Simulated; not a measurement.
# 1 ML Ni on Ru(0001), fcc site, 2 substrate layers: which magnetic order is lowest, part 2 of 2

Aim: find out whether 1 ML Ni on Ru(0001), fcc site, 2 substrate layers carries moments, and which collinear order costs least.

Plane-wave spin-polarised DFT; first run at PBE; each input names its own settings.

So far: Set-up; Coarse relaxation; Relaxing the structure.

## 4. Order 1, typed as ferro +

Level of this step: PBE; plane-wave spin-polarised DFT, collinear, PAW, self-consistent single point; PAW set soft_1.

The density is converged from the given moments; the state reached depends on that start.

All moments start parallel, the simplest order.

input.yaml

```yaml
crystal:
  lattice:
    - [2.70580027, 0.0, 0.0]
    - [-1.35290013, 2.34329177, 0.0]
    - [0.0, 0.0, 18.210414]
  atoms:
    - { symbol: Ru, position: [0.0, 0.0, 0.38803538] }
    - { symbol: Ru, position: [0.66666667, 0.33333333, 0.50078842] }
    - { symbol: Ni, position: [0.33333333, 0.66666667, 0.6131392], spin: 1.0 }
magnetization:
  spin_polarized: true
kpoints:
  mp_grid: { grid: [14, 14, 1] }
hamiltonian:
  xc: pbe
  pseudopotentials: { kind: paw, paw: { folder: soft_1 } }
scf:
  occupations: { method: fermi_dirac, width: 0.05 }
  lower_state_search: "off"
checkpoint:
  write: ground.run
  compress: false
  write_wavefunctions: false
  write_every: 100000
```

On the command line:

```
> dft run input.yaml --threads 4 --pin off --max-ram 8192MiB --backend cpu --events-out ev --progress --plain --runs-dir out
```

Numbers of over 12 decimals in the logs are rounded to 6 here.

What it wrote:

```text
[...]
Crystal: 3 atoms, lattice volume = 115.463 Å³
Basis set: ecut = 420 eV, 2287 PW (Γ)
Bands: 31, of which v1, the nominal top of the filled ones, is band 25 counted from 1 (24 counted from 0)
Symmetry: 6 space group operations
[...]
k-points: 24 of 196 (time reversal used)
[...]
Starting moments: Σ|m| = 1 μB on 1 of 3 sites
[...]
SCF iter   1: F=—  HF=-17599.342748 eV  |F-HF|=—  |Δ(HF+E_count)|=         —  Δρ=1.13e-1 (↑4.95e-2 ↓1.13e-1)  dr2=6.79e1  dr2_m=1.60e0  M=0.064 μB ∫|m|=0.131 μB  β_m=0.30  ethr=3.10e-3  ⟨swp⟩=8.7  Hψ=7537  notcnv=0
[...]
SCF iter  23: F=-17595.171119 eV  HF=-17595.171119 eV  |F-HF|=1.83e-9  |Δ(HF+E_count)|=  1.46e-11  Δρ=5.61e-7 (↑4.24e-7 ↓5.61e-7)  dr2=1.94e-9  dr2_m=5.60e-11  M=0.456 μB ∫|m|=0.625 μB  ethr=1.80e-11  ⟨swp⟩=1.4  Hψ=4186  notcnv=0
SCF 1 converged in 23 iterations: F = -17595.171119 eV  dr2 = 1.94e-9
[...]
SCF converged after 23 iterations
an eigenvalue changed by more than its tolerance at an iteration that met the thresholds in force, so the SCF went on 1 time: the last check found none over its tolerance
Magnetization: 0.4558 μB (25.2279 up, 24.7721 down)
Absolute magnetization: 0.6258 μB (∫|ρ↑−ρ↓|, with the PAW one-centre terms)
[...]
Per-site moments (μB) at R_I (Å): [(-0.053886, 1.064251), (0.075693, 1.061847), (0.441668, 1.061847)]
Free energy (F): -17595.171119 eV
[...]
Internal energy: -17595.133420 eV  (E = F + TS)
E sigma→0 (E₀):  -17595.152269 eV
Entropy (-TS):   -0.037698 eV (-12.566 meV/atom)
Fermi energy:    4.118237 eV
[...]
```

It took 7.5 s on 4 threads of Arm Neoverse V2, shared host; peak memory 0.42 GiB.

Site moment by atom:

| atom | site moment (μB) |
| --- | --- |
| Ru1 | -0.054 |
| Ru2 | 0.076 |
| Ni3 | 0.442 |

The run ends ferromagnetic, with moments up to 0.442 μB.

## 5. Order 2, typed as antiferro q=(0,1/2,0) +−

Wavevectors q are in fractions of the reciprocal vectors of the first cell as typed.

Now an order with opposed moments, at the same cutoff and smearing.

The cell is doubled to 6 atoms to hold this order.

input.yaml, the sections that differ from step 4:

```yaml
crystal:
  lattice:
    - [2.70580027, 0.0, 0.0]
    - [-2.70580026, 4.68658354, 0.0]
    - [0.0, 0.0, 18.210414]
  atoms:
    - { symbol: Ru, position: [0.0, 0.0, 0.38803538] }
    - { symbol: Ru, position: [0.0, 0.5, 0.38803538] }
    - { symbol: Ru, position: [0.66666667, 0.166666665, 0.50078842] }
    - { symbol: Ru, position: [0.66666667, 0.666666665, 0.50078842] }
    - { symbol: Ni, position: [0.33333333, 0.333333335, 0.6131392], spin: 1.0 }
    - { symbol: Ni, position: [0.33333333, 0.833333335, 0.6131392], spin: -1.0 }
kpoints:
  mp_grid: { grid: [14, 7, 1] }
# magnetization, hamiltonian, scf, checkpoint: as in step 4
```

What it wrote:

```text
[...]
Crystal: 6 atoms, lattice volume = 230.926 Å³
Basis set: ecut = 420 eV, 4531 PW (Γ)
Bands: 62, of which v1, the nominal top of the filled ones, is band 50 counted from 1 (49 counted from 0)
Symmetry: 2 space group operations
[...]
k-points: 32 of 98 (time reversal used)
[...]
Starting moments: Σ|m| = 2 μB on 2 of 6 sites
Starting magnetic order: antiferromagnet; a translation exchanges its spin sublattices: spin-degenerate at every k-point
[...]
SCF iter   1: F=—  HF=-35198.703205 eV  |F-HF|=—  |Δ(HF+E_count)|=         —  Δρ=8.69e-2 (↑8.69e-2 ↓8.69e-2)  dr2=1.35e2  dr2_m=3.14e0  M=0.000 μB ∫|m|=0.244 μB  β_m=0.30  ethr=3.10e-3  ⟨swp⟩=8.6  Hψ=9162  notcnv=0  defer=12
[...]
SCF iter  28: F=-35190.332196 eV  HF=-35190.332196 eV  |F-HF|=2.84e-10  |Δ(HF+E_count)|=  2.62e-10  Δρ=1.86e-7 (↑1.86e-7 ↓1.86e-7)  dr2=1.06e-10  dr2_m=4.33e-11  M=0.000 μB ∫|m|=0.000 μB  ethr=1.00e-12  ⟨swp⟩=1.6  Hψ=4890  notcnv=0
WARN: the starting moments were not kept: the SCF closed with an absolute magnetisation of 3.4e-5 μB, where they sum to 2 μB in size (2 sites). That is at most 0.1 of that sum. Measured as dr2_m measures the in/out step, that magnetisation stands 4.5e-10 eV from none, at or under the dr2_threshold of 1.0e-7 eV: it is no larger than a step whose dr2_m would equal this threshold. The system may hold no moment; this SCF [...]
SCF 1 converged in 28 iterations: F = -35190.332196 eV  dr2 = 1.06e-10
[...]
SCF converged after 28 iterations
Magnetization: 0.0000 μB (50.0000 up, 50.0000 down)
Absolute magnetization: 0.0000 μB (∫|ρ↑−ρ↓|, with the PAW one-centre terms)
[...]
Per-site moments (μB) at R_I (Å): [(-5.064247238347392e-6, 1.064251), (5.064247238347392e-6, 1.064251), (-1.4377951048343144e-6, 1.061847), (1.4377951048343144e-6, 1.061847), (-8.009996029405886e-6, 1.061847), (8.009996029405886e-6, 1.061847)]
Free energy (F): -35190.332196 eV
[...]
Internal energy: -35190.254781 eV  (E = F + TS)
E sigma→0 (E₀):  -35190.293488 eV
Entropy (-TS):   -0.077415 eV (-12.903 meV/atom)
Fermi energy:    4.101366 eV
[...]
```

The job ended after 22 s (4 threads; peak memory 0.89 GiB).

The site moment vanishes on all atoms.

The run ends non-magnetic by the rule used here (no moment over 0.15 μB; the largest is 0.000), 1.67 meV an atom above the first run in free energy.

## 6. Ranking

Lowest of the starts tried; no proof of the ground state; «order kept» is no where a typed moment turned over or fell under 0.15 μB. Ranking, by row:

| typed order | final state | order kept | energy over the lowest (meV an atom) | energy (meV a magnetic atom) | largest moment (μB) | net moment (μB a cell) | atoms |
| --- | --- | --- | --- | --- | --- | --- | --- |
| ferro + | ferromagnetic | yes | 0 | 0 | 0.442 | 0.456 | 3 |
| antiferro q=(0,1/2,0) +- | non-magnetic | no | 1.674 | 5.021 | 0 | 0 | 6 |

## 7. Results

```
lowest state found                : ferromagnetic (typed ferro +)
largest site moment in that state : 0.442 μB
net moment a cell in that state   : 0.46 μB
next state                        : non-magnetic, 5.02 meV a magnetic atom higher
```

**Reading.** Of the runs that finished, the ferromagnetic state from the start «ferro +» lies lowest, with moments up to 0.442 μB, 5.0 meV a magnetic atom below the next, a non-magnetic state. That difference is the free energy gained by forming the moments at this smearing; at zero width it is larger. 1 of 2 starts lost or turned typed moments, so their energies belong to the state reached, not the one typed.

Caveats: Only free energies at a smearing of 0.05 eV are compared; with states at the Fermi level the differences shift at zero width. Only 2 distinct collinear end states were compared; further patterns, canted and longer-period orders are not in the ranking. The program's own search for lower states was off in the run that this rests on.

[Logs and program files are shortened in this print: banners, set-up blocks, solver, clock and traceback lines can be left out without a mark of their own.]

[Logs are printed without paths, hosts, clocks, repeated set-up lines and the standing remarks that a program may print on its own settings, such as how far it seeks lower states.]

[Hosts, paths, dates, database ids (printed as entryN), source tags and the programs' standing remarks are cut or masked in the printed files.]

[Where a cell is said to come from a database of computed structures, the database is the Materials Project.]
